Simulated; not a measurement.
# Band gap of LaBi (honeycomb monolayer) from density functionals to GW

Aim: the gap of LaBi (honeycomb monolayer) at several levels of theory on one structure, with the time that each takes.

Method: density functionals, hybrids and G0W0, plane waves, PAW.

### 1. Starting point

The cell holds 2 atoms: 1 La and 1 Bi. Cell: a = 5.405 Å, b = 5.405 Å, c = 23.200 Å, α = 90.0°, β = 90.0°, γ = 120.0°. Vacuum lies along c.

The structure was relaxed with PBE. The runs that relaxed it are not among those shown. Spin-orbit coupling is left out unless a step names it. The default PAW set here is soft_2. Its files were made with PBE. The Coulomb interaction is cut off across the vacuum.

### 2. PBE on the 3×3×1 mesh

Levels along a band path and on the mesh show where this functional puts the band edges.

This step: DFT, PBE, plane waves, PAW.

File input.yaml:

```yaml
crystal:
  lattice:
    - [5.4052815204, 0.0, 0.0]
    - [-2.7026407602, 4.6811111113, 0.0]
    - [0.0, 0.0, 23.2]
  atoms:
    - { symbol: La, position: [0.3333333333, 0.6666666667, 0.4995783289] }
    - { symbol: Bi, position: [0.6666666667, 0.3333333333, 0.5004216711] }
  periodic: [true, true, false]
kpoints:
  mp_grid: { grid: [3, 3, 1] }
  band_path:
    path:
      - [0, 0, 0]
      - [0.5, 0, 0]
      - [0.3333333333333, 0.3333333333333, 0]
      - [0, 0, 0]
    npoints: 10
hamiltonian:
  xc: pbe
scf:
  occupations: { method: fermi_dirac, width: 0.02 }
  n_extra_bands: 4
output:
  eigenvalues: true
  forces: true
  stress: true
  write_density: true
  write_potential: true
  elf: true
  volumetric_format: npy
```

Run with:

```sh
dft run input.yaml --threads 4 --pin off --max-ram 13824MiB --backend cpu --events-out ev --progress --plain --runs-dir out
```

Numbers of over 12 decimals in the logs are rounded to 6 here.

What it wrote:

```text
scf.n_extra_bands = 4 over 13 filled bands (N_el = 26.0): the run solves 17 bands
Engine: dft, aarch64-unknown-linux-gnu
Pseudopotentials: kind: paw
Pseudopotential: La, paw, valence charge 11, recommended cutoff 420 eV (normal), La.paw
Pseudopotential: Bi, paw, valence charge 15, recommended cutoff 420 eV (normal), Bi.paw
Functional definition: PBE
  parameter kappa = 0.804
  parameter beta = 0.066725
  exchange = pbe_x(kappa = kappa, mu = beta*pi^2/3)
  correlation = pbe_c(beta = beta)
Crystal: 2 atoms, lattice volume = 587.023 Å³
Basis set: ecut = 420 eV, 11447 PW (Γ), exchange–correlation on 80×80×320 points (8 copies of the dense FFT grid, shifted against one another)
Bands: 17, of which v1, the nominal top of the filled ones, is band 13 counted from 1 (12 counted from 0)
Symmetry: 6 space group operations
Space group: P3m1 (ITA 156), of the structure as read, at distance tolerance 8.4e-5 Å
k-points: 3 of 9 (time reversal used)
Non-local potential: La, projectors of the file, l = 0: 3, l = 1: 2, l = 2: 2, l = 3: 3
Non-local potential: Bi, projectors of the file, l = 0: 2, l = 1: 2, l = 2: 2, l = 3: 2
PAW form: soft (Blöchl's): semilocal exchange-correlation on the pseudo side does not see the compensation charge
PAW one-centre angular grid: La, 590 points (default); XC on 64 Gauss nodes
PAW one-centre angular grid: Bi, 590 points (default); XC on 64 Gauss nodes
Initial density: superposition of atomic densities (neutral atoms: chi_scale 0, normalization atom), corrected by the library's trained network
Initial wavefunctions: pseudopotential atomic-orbital guess
Functional: x = pbe(κ = 0.804, μ = 0.219515), c = pbe(β = 0.066725)
SCF iter   1: F=—  HF=-18646.607762 eV  |F-HF|=—  |Δ(HF+E_count)|=         —  Δρ=1.25e-3  dr2=1.68e-2  ethr=1.77e-3  ⟨swp⟩=7.7  Hψ=306  notcnv=0
preconditioner: auto → Resta (q_TF=auto, 1.623 Å⁻¹)  ε∞=3.5  [insulator: Δε(μ)=1.329 eV  Ē_g=2.362 eV  σ=0.020 eV  W_gap=1.00  n_scr=52 (ndim 8)  ℏωp=3.8 eV  f_vac=0.768  D(μ)=0.00/eV (n_scr^D=0)  ε∞_Penn≈3.5  vacuum switching on, ρ_ref=4.0e-4 e/Å³]
SCF iter   2: F=—  HF=-18646.608432 eV  |F-HF|=—  |Δ(HF+E_count)|=   6.70e-4  Δρ=6.03e-4  dr2=3.38e-3  ethr=6.48e-5  ⟨swp⟩=5.0  Hψ=161  notcnv=0
SCF iter   3: F=—  HF=-18646.609261 eV  |F-HF|=—  |Δ(HF+E_count)|=   8.29e-4  Δρ=2.91e-4  dr2=1.18e-3  ethr=1.30e-5  ⟨swp⟩=4.0  Hψ=97  notcnv=0
SCF iter   4: F=—  HF=-18646.610138 eV  |F-HF|=—  |Δ(HF+E_count)|=   8.77e-4  Δρ=6.36e-5  dr2=6.84e-5  ethr=4.55e-6  ⟨swp⟩=3.7  Hψ=96  notcnv=0
SCF iter   5: F=—  HF=-18646.610216 eV  |F-HF|=—  |Δ(HF+E_count)|=   7.83e-5  Δρ=2.29e-5  dr2=7.30e-6  ethr=2.63e-7  ⟨swp⟩=3.3  Hψ=102  notcnv=0
SCF iter   6: F=—  HF=-18646.610210 eV  |F-HF|=—  |Δ(HF+E_count)|=   6.13e-6  Δρ=8.38e-6  dr2=8.72e-7  ethr=2.81e-8  ⟨swp⟩=2.7  Hψ=92  notcnv=0
SCF iter   7: F=—  HF=-18646.610210 eV  |F-HF|=—  |Δ(HF+E_count)|=   2.20e-7  Δρ=2.69e-6  dr2=2.25e-7  ethr=3.35e-9  ⟨swp⟩=3.3  Hψ=112  notcnv=0
SCF iter   8: F=-18646.610210 eV  HF=-18646.610210 eV  |F-HF|=7.75e-9  |Δ(HF+E_count)|=   3.30e-8  Δρ=1.17e-6  dr2=1.69e-8  ethr=3.85e-10  ⟨swp⟩=18.3  Hψ=567  notcnv=0
SCF 1 converged in 8 iterations: F = -18646.610210 eV  dr2 = 1.69e-8
[...]
NSCF: frozen V_eff on 31 k-points
WARN: The output density's exchange-correlation potential varies sharply where the density is thin. Do not read a vacuum level from v_tot or v_xc, or from such a field of the output density. On a cell that repeats whose density bears no net charge and no dipole along the vacuum's axis use v_es (v_loc + v_h of the components); under efield.dipole_correction with no amplitude use v_es + v_field, which holds any externa [...]
SCF converged after 8 iterations
Free energy (F): -18646.610210 eV
Harris-Foulkes:  -18646.610210 eV  (|F-HF|=7.75e-9)
Internal energy: -18646.610210 eV  (E = F + TS)
E sigma→0 (E₀):  -18646.610210 eV
Fermi energy:    -3.373655 eV
--- Per-component energies (eV) ---
  E_band       = -500.887607
  E_kinetic    = 493.373892
  E_local      = -14621.494424  (includes V_loc(G=0)·N_el)
  E_nonlocal   = 654.243576
  E_hartree    = 6806.089959
  E_xc         = -287.585425
  E_vxc        = -287.924579  (∫ρ·V_xc dr)
  E_paw        = -16081.284489  (= ΣΔE_a)
  E_vpaw       = -351.255147  (= ΣTr[D̂ρ^β])
  E_aug_tail   = -0.000436  (compensation charges beyond the density's cutoff)
  E_ewald      = 4390.047138
  E_smearing   = -0.000000  (= −TS)
  E_closure    = -0.000000  (closes the sum)
  Σ components = -18646.610210   (vs F -18646.610210, Δ=0.00e0)
--- Forces (eV/Å), atoms counted from 1 ---
  atom   1  La     0.00000000    -0.00000000     0.00064141
  atom   2  Bi     0.00000000     0.00000000    -0.00059564
  max |Σ_I F_I| component: 4.58e-5 eV/Å
--- 2D stress c σ (N/m, compression-positive) ---
       -0.071053       0.000000       0.000000
        0.000000      -0.071053       0.000000
        0.000000       0.000000       0.000000
  P = ½ c Tr σ = -0.0711 N/m
--- Band table (eV) ---
  k-point 0: bands = [... 9 lower, -13.1876, -4.9738, -4.9738, -4.1501, -2.7386, -2.3094, -2.3094, -2.3023]
  k-point 1: bands = [... 9 lower, -12.9139, -5.1931, -4.3878, -4.3181, -2.3642, -2.3494, -2.3272, -2.3042]
  k-point 2: bands = [... 9 lower, -12.7728, -5.0063, -4.4442, -4.0226, -2.4400, -2.4206, -2.3429, -2.3245]
```

Wall time 5.2 s (4 threads of Arm Neoverse V1, shared host); peak memory 0.75 GiB; 18 s of CPU time.

This step gave:

```yaml
filled_bands: 13
gap: 1.267 eV
valence_top_at: k = (0.433, 0.133, 0.000)
conduction_bottom_at: Γ
least_direct_gap: 1.411 eV
cell_height: 23.2 Å
thickness_between_outer_atoms: 0.01957 Å
ionisation_potential_top_face: 4.034 eV
electron_affinity_top_face: 2.767 eV
```

Over mesh and path the gap is 1.267 eV, from k = (0.433, 0.133, 0.000) to k = Γ. The least direct gap found is 1.411 eV, at k = Γ. On the 3×3×1 mesh alone the same run gives 1.284 eV, so that mesh misses an edge of PBE: 1.284 − 1.267 = +0.017 eV. The program's warnings for this run: xc potential rough in thin density.

### 3. PBE+SOC on the 6×6×1 mesh

This run has two-component orbitals with spin-orbit coupling.

This step: DFT, PBE with spin-orbit coupling, plane waves, PAW.

input.yaml, the sections that differ from step 2:

```yaml
kpoints:
  mp_grid: { grid: [6, 6, 1] }
  band_path:
    path:
      - [0, 0, 0]
      - [0.5, 0, 0]
      - [0.3333333333333, 0.3333333333333, 0]
      - [0, 0, 0]
    npoints: 10
scf:
  occupations: { method: fermi_dirac, width: 0.02 }
  n_extra_bands: 8
magnetization:
  noncollinear: true
  spin_orbit: true
output:
  eigenvalues: true
  forces: true
  stress: true
# crystal, hamiltonian: as in step 2
```

What it wrote:

```text
[...]
non-collinear run that drives no moment, with spin-orbit: no starting moment large enough to seed its density (crystal.atoms[].spin), no starting occupations that ask for one, no magnetisation constraint and no magnetic field, so the semilocal B_xc is pinned to zero
Crystal: 2 atoms, lattice volume = 587.023 Å³
Basis set: ecut = 420 eV, 11447 PW (Γ), exchange–correlation on 80×80×320 points (8 copies of the dense FFT grid, shifted against one another)
Bands: 34, of which v1, the nominal top of the filled ones, is band 26 counted from 1 (25 counted from 0)
Symmetry: 6 space group operations + 6 with time reversal
[...]
k-points: 7 of 36 (time reversal used)
Projection manifold: j_resolved (fully-relativistic pseudo-atomic orbitals)
[...]
Internal energy: -18693.759552 eV  (E = F + TS)
E sigma→0 (E₀):  -18693.759552 eV
Fermi energy:    -3.230025 eV
[...]
--- Forces (eV/Å), atoms counted from 1 ---
  atom   1  La     0.00000000     0.00000000     0.00114783
  atom   2  Bi     0.00000000     0.00000000    -0.00115072
  max |Σ_I F_I| component: 2.89e-6 eV/Å
--- 2D stress c σ (N/m, compression-positive) ---
       -0.051240       0.000000       0.000000
        0.000000      -0.051240       0.000000
        0.000000       0.000000       0.000000
  P = ½ c Tr σ = -0.0512 N/m
--- Band table (eV; the first three rows and the last of 7) ---
  k-point 0: bands = [... 22 lower, -4.6201, -4.6201, -3.9841, -3.9841, -2.7279, -2.7279, -2.3736, -2.3736, ... 4 higher]
  k-point 1: bands = [... 22 lower, -4.5931, -4.5910, -4.0559, -4.0522, -2.5810, -2.5794, -2.3897, -2.3895, ... 4 higher]
  k-point 2: bands = [... 22 lower, -4.4517, -4.4460, -4.0108, -4.0104, -2.4071, -2.4058, -2.3713, -2.3701, ... 4 higher]
  k-point 6: bands = [... 22 lower, -4.6094, -4.2375, -3.8995, -3.7351, -2.4760, -2.4473, -2.4099, -2.4065, ... 4 higher]
[key lines of the parts left out:]
SCF converged after 10 iterations
Magnetization: |M| = 0.0000 μB,  M = (+0.0000, +0.0000, +0.0000) μB
Free energy (F): -18693.759552 eV
```

Elapsed: 40 s, on 4 threads; peak memory 2.2 GiB; 2.6 min of CPU time.

Numbers from this step:

```
filled bands                    : 26
gap                             : 1.007 eV
valence top at                  : K
conduction bottom at            : Γ
least direct gap                : 1.256 eV
cell height                     : 23.2 Å
thickness between outer atoms   : 0.01957 Å
ionisation potential (top face) : 3.762 eV
electron affinity (top face)    : 2.755 eV
```

Over mesh and path the gap is 1.007 eV, from k = (0.333, 0.333, 0.000) to k = Γ. The least direct gap found is 1.256 eV, at k = Γ. PBE+SOC against PBE: 1.007 − 1.267 = −0.260 eV. The runs also differ in mesh (3×3×1 and 6×6×1), and the valence top lies at another k point, so how much of this comes from spin-orbit coupling alone is not known.

### 4. HSE06 on the 3×3×1 mesh

HSE06 mixes in a quarter of exact exchange at short range.

This step: DFT, HSE06, plane waves, PAW.

File input.yaml:

```yaml
crystal:
  lattice:
    - [5.4052815204, 0.0, 0.0]
    - [-2.7026407602, 4.6811111113, 0.0]
    - [0.0, 0.0, 23.2]
  atoms:
    - { symbol: La, position: [0.3333333333, 0.6666666667, 0.4995783289] }
    - { symbol: Bi, position: [0.6666666667, 0.3333333333, 0.5004216711] }
  periodic: [true, true, false]
kpoints:
  mp_grid: { grid: [3, 3, 1] }
  band_path:
    path:
      - [0.0, 0.0, 0.0]
      - [0.5, 0.0, 0.0]
      - [0.3333333333, 0.3333333333, 0.0]
      - [0.4333333333, 0.1333333333, 0.0]
    npoints: 1
hamiltonian:
  xc: hse06
scf:
  occupations: { method: fixed }
  n_extra_bands: 4
  convergence: { dr2_threshold: 1.0e-10 }
output:
  eigenvalues: true
```

What it wrote:

```text
[...]
davidson cushion auto → on  (no smearing: the cushion is to keep the highest requested band from converging to the state above it; pin scf.eigensolver.cushion to override)
Crystal: 2 atoms, lattice volume = 587.023 Å³
Basis set: ecut = 420 eV, 11447 PW (Γ)
Bands: 17, of which v1, the nominal top of the filled ones, is band 13 counted from 1 (12 counted from 0)
Symmetry: 6 space group operations
[...]
k-points: 3 of 9 (time reversal used)
[...]
Internal energy: -18655.115290 eV  (E = F + TS)
E sigma→0 (E₀):  -18655.115290 eV
Fermi energy:    -4.488668 eV
[...]
--- Band table (eV) ---
  k-point 0: bands = [... 9 lower, -14.3529, -5.5409, -5.5409, -4.4887, -2.5058, -1.6163, -1.6163, -1.2334]
  k-point 1: bands = [... 9 lower, -14.0352, -5.7497, -4.7918, -4.7433, -2.0481, -1.7771, -1.1953, -1.1735]
  k-point 2: bands = [... 9 lower, -13.8720, -5.5195, -4.8069, -4.4933, -2.3623, -2.2853, -1.8086, -0.6410]
  the weakly bound empty levels are not read free of the cell's end (exact_exchange)
[key lines of the parts left out:]
Free energy (F): -18655.115290 eV
```

Elapsed: 61 s, on 4 threads; peak memory 1.4 GiB; 3.5 min of CPU time.

This step gave:

| Quantity | Value |
| --- | --- |
| gap | 1.934 eV |
| valence top at | M |
| conduction bottom at | Γ |
| least direct gap | 1.983 eV |
| ionisation potential (top face) | 4.470 eV |
| electron affinity (top face) | 2.536 eV |
| exact-exchange fraction | 0.25 |

Over mesh and listed points the gap is 1.934 eV, from k = (0.500, 0.000, 0.000) to k = Γ. The least direct gap found is 1.983 eV, at k = Γ. On the 3×3×1 mesh alone the same run gives 1.983 eV, so that mesh misses an edge of HSE06: 1.983 − 1.934 = +0.049 eV. HSE06 against PBE: 1.934 − 1.267 = +0.667 eV. Mesh, set of files and cutoff are the same, but the valence top lies at another k point, so this need not be the shift of one pair of states.

### 5. PBE0 on the 3×3×1 mesh

PBE0 mixes in a quarter of exact exchange at all distances.

This step: DFT, PBE0, plane waves, PAW.

input.yaml, as its differences from that of step 4:

```diff
@@ -19,3 +19,3 @@
 hamiltonian:
-  xc: hse06
+  xc: pbe0
 scf:
@@ -23,3 +23,2 @@
   n_extra_bands: 4
-  convergence: { dr2_threshold: 1.0e-10 }
 output:
```

What it wrote:

```text
[...]
Crystal: 2 atoms, lattice volume = 587.023 Å³
Basis set: ecut = 420 eV, 11447 PW (Γ)
Bands: 17, of which v1, the nominal top of the filled ones, is band 13 counted from 1 (12 counted from 0)
Symmetry: 6 space group operations
[...]
k-points: 3 of 9 (time reversal used)
[...]
SCF iter   1: F=—  HF=-18646.606304 eV  |F-HF|=—  |Δ(HF+E_count)|=         —  Δρ=1.32e-3  dr2=2.05e-2  ethr=1.77e-3  ⟨swp⟩=7.3  Hψ=255  notcnv=0
[...]
Internal energy: -18650.875786 eV  (E = F + TS)
E sigma→0 (E₀):  -18650.875786 eV
Fermi energy:    -4.846457 eV
[...]
--- Band table (eV) ---
  k-point 0: bands = [... 9 lower, -14.7633, -5.9299, -5.9299, -4.8465, -2.1746, -1.2643, -1.2643, -0.8935]
  k-point 1: bands = [... 9 lower, -14.4412, -6.1378, -5.1467, -5.1094, -1.6940, -1.4278, -0.8494, -0.8273]
  k-point 2: bands = [... 9 lower, -14.2753, -5.8790, -5.1744, -4.8553, -2.0513, -1.9568, -1.4444, -0.2708]
  the weakly bound empty levels are not read free of the cell's end (exact_exchange)
[key lines of the parts left out:]
Free energy (F): -18650.875786 eV
```

Elapsed: 58 s, on 4 threads; peak memory 1.4 GiB.

Numbers from this step:

```yaml
gap: 2.583 eV
valence_top_at: M
conduction_bottom_at: Γ
least_direct_gap: 2.672 eV
ionisation_potential_top_face: 4.787 eV
electron_affinity_top_face: 2.204 eV
exact_exchange_fraction: 0.25
```

Over mesh and listed points the gap is 2.583 eV, from k = (0.500, 0.000, 0.000) to k = Γ. The least direct gap found is 2.672 eV, at k = Γ. On the 3×3×1 mesh alone the same run gives 2.672 eV, so that mesh misses an edge of PBE0: 2.672 − 2.583 = +0.089 eV. PBE0 against HSE06: 2.583 − 1.934 = +0.649 eV, with the same mesh, files and cutoff, and both edges at the same k points.

### 6. G0W0@PBE, 3×3×1 mesh, 780 empty bands, screening to 70 eV

G0W0 replaces the xc potential by a self-energy built once from the orbitals of the start. Levels are corrected in the window of bands that the input names, at points of the mesh.

This step: G0W0 on PBE, plane waves, PAW.

File input.yaml:

```yaml
crystal:
  lattice:
    - [5.4052815204, 0.0, 0.0]
    - [-2.7026407602, 4.6811111113, 0.0]
    - [0.0, 0.0, 23.2]
  atoms:
    - { symbol: La, position: [0.3333333333, 0.6666666667, 0.4995783289] }
    - { symbol: Bi, position: [0.6666666667, 0.3333333333, 0.5004216711] }
  periodic: [true, true, false]
kpoints:
  mp_grid: { grid: [3, 3, 1] }
hamiltonian:
  xc: pbe
scf:
  occupations: { method: fixed }
  convergence: { dr2_threshold: 1.0e-10 }
gw:
  n_empty_bands: 780
  ecut_chi: 70.0
  qp_bands: [v2, c2]
  qp_kpoints: band_edges
  screening: { model: contour_deformation }
```

What it wrote:

```text
[...]
Crystal: 2 atoms, lattice volume = 587.023 Å³
Basis set: ecut = 420 eV, 11447 PW (Γ)
Bands: 17, of which v1, the nominal top of the filled ones, is band 13 counted from 1 (12 counted from 0)
Symmetry: 6 space group operations
[...]
k-points: 3 of 9 (time reversal used)
[...]
1    15     -2.3492   -19.5998   -11.6714   -33.0567  0.4988     0.3853    -0.5638  root ?
     2    12     -4.4441   -12.1120     0.7033   -10.7188  0.6886    -5.1606    -5.1339  root
     2    13     -4.0225   -13.5748     0.8830   -12.0239  0.7085    -4.7120    -4.6905  root
     2    14     -2.4400    -7.8531    -3.9457   -12.5263  0.6766    -1.6773    -1.7125  root
     2    15     -2.4205    -7.9805    -4.1225   -12.8760  0.6706    -1.6049    -1.6475  root
[key lines of the parts left out:]
SCF converged after 10 iterations
Free energy (F): -18646.610167 eV
Fermi energy:    -4.022483 eV
```

Wall time 5 min (4 threads); peak memory 8.5 GiB; 19 min of CPU time.

Numbers from this step:

| Property | Result |
| --- | --- |
| bands summed | 793 |
| plane waves in the screening matrix | 799 |
| G0W0 gap over the corrected points | 2.703 eV |
| k of the valence top | 0.3333, 0.3333, 0 |
| k of the conduction bottom | 0, 0, 0 |
| starting gap on the mesh | 1.284 eV |
| Z at the valence top | 0.7085 |
| Z at the conduction bottom | 0.6966 |
| least direct G0W0 gap over the corrected points | 2.853 eV |

Over all 3 irreducible mesh points the G0W0 gap is 2.703 eV, from k = (0.333, 0.333, 0.000) to k = Γ. The PBE gap of this run on the mesh is 1.284 eV. The two states that bound the G0W0 gap lie that far apart at the start, so the correction of the gap is 2.703 − 1.284 = +1.419 eV. The program marks 3 of the 12 corrected levels as in doubt (Z under floor, energies apart, Σc rises), neither edge state among them.

[end of part 1 of 2]

[Paths, hosts, dates, memory and timing lines, banners, echoed tables and standing remarks are left out of the program output.]

[Logs are printed without paths, hosts, clocks, repeated set-up lines and the standing remarks that a program may print on its own settings, such as how far it seeks lower states.]

[Runs of the session that timed out or met a known fault of the program may be left out.]

[Cells called generated may have been cut or substituted from an entry of the Crystallography Open Database or the Materials Project.]

[Hosts, paths, dates, database ids (printed as entryN), source tags and the programs' standing remarks are cut or masked in the printed files.]
